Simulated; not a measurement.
Entries from a set of simulations; values are calculated unless marked as measured.

```json
{"subject": "Al wire along [100], 16 atoms a period: bands along the axis", "lattice_ang": [[12.86, 0.0, 0.0], [0.0, 12.86, 0.0], [0.0, 0.0, 3.615]], "atoms": [["Al", 0.2594, 0.2594, 0.0], ["Al", 0.2489, 0.5807, 0.0], ["Al", 0.4178, 0.4178, 0.0], ["Al", 0.4193, 0.7511, 0.0], ["Al", 0.5807, 0.2489, 0.0], ["Al", 0.5822, 0.5822, 0.0], ["Al", 0.7511, 0.4193, 0.0], ["Al", 0.7406, 0.7406, 0.0], ["Al", 0.2489, 0.4193, 0.5], ["Al", 0.2594, 0.7406, 0.5], ["Al", 0.4193, 0.2489, 0.5], ["Al", 0.4178, 0.5822, 0.5], ["Al", 0.5822, 0.4178, 0.5], ["Al", 0.5807, 0.7511, 0.5], ["Al", 0.7406, 0.2594, 0.5], ["Al", 0.7511, 0.5807, 0.5]], "method": "DFT PBE, plane waves, PAW; relaxation of a wire's period; PAW set soft_1 (and 1 further level or step)", "program": "unnamed code", "settings_of_one_run": "cutoff 420 eV, 1×1×20 k-mesh, Fermi-Dirac occupations, smearing width 0.05 eV, PAW set soft 1", "cost": "2 runs, 34 s in all on 8 threads of AMD EPYC 7B13 (Zen 3), shared host (the runs of this entry)", "notes": "Values taken over the cell’s volume include its vacuum.", "results": {"cell_length_pbe": "3.615 Å", "ballistic_conductance_by_band_crossings_a_lower_bound_pbe": "10 G₀"}}
```

[Logs are printed without paths, hosts, clocks, repeated set-up lines and the standing remarks that a program may print on its own settings, such as how far it seeks lower states.]

[Hosts, paths, dates, database ids (printed as entryN), source tags and the programs' standing remarks are cut or masked in the printed files.]
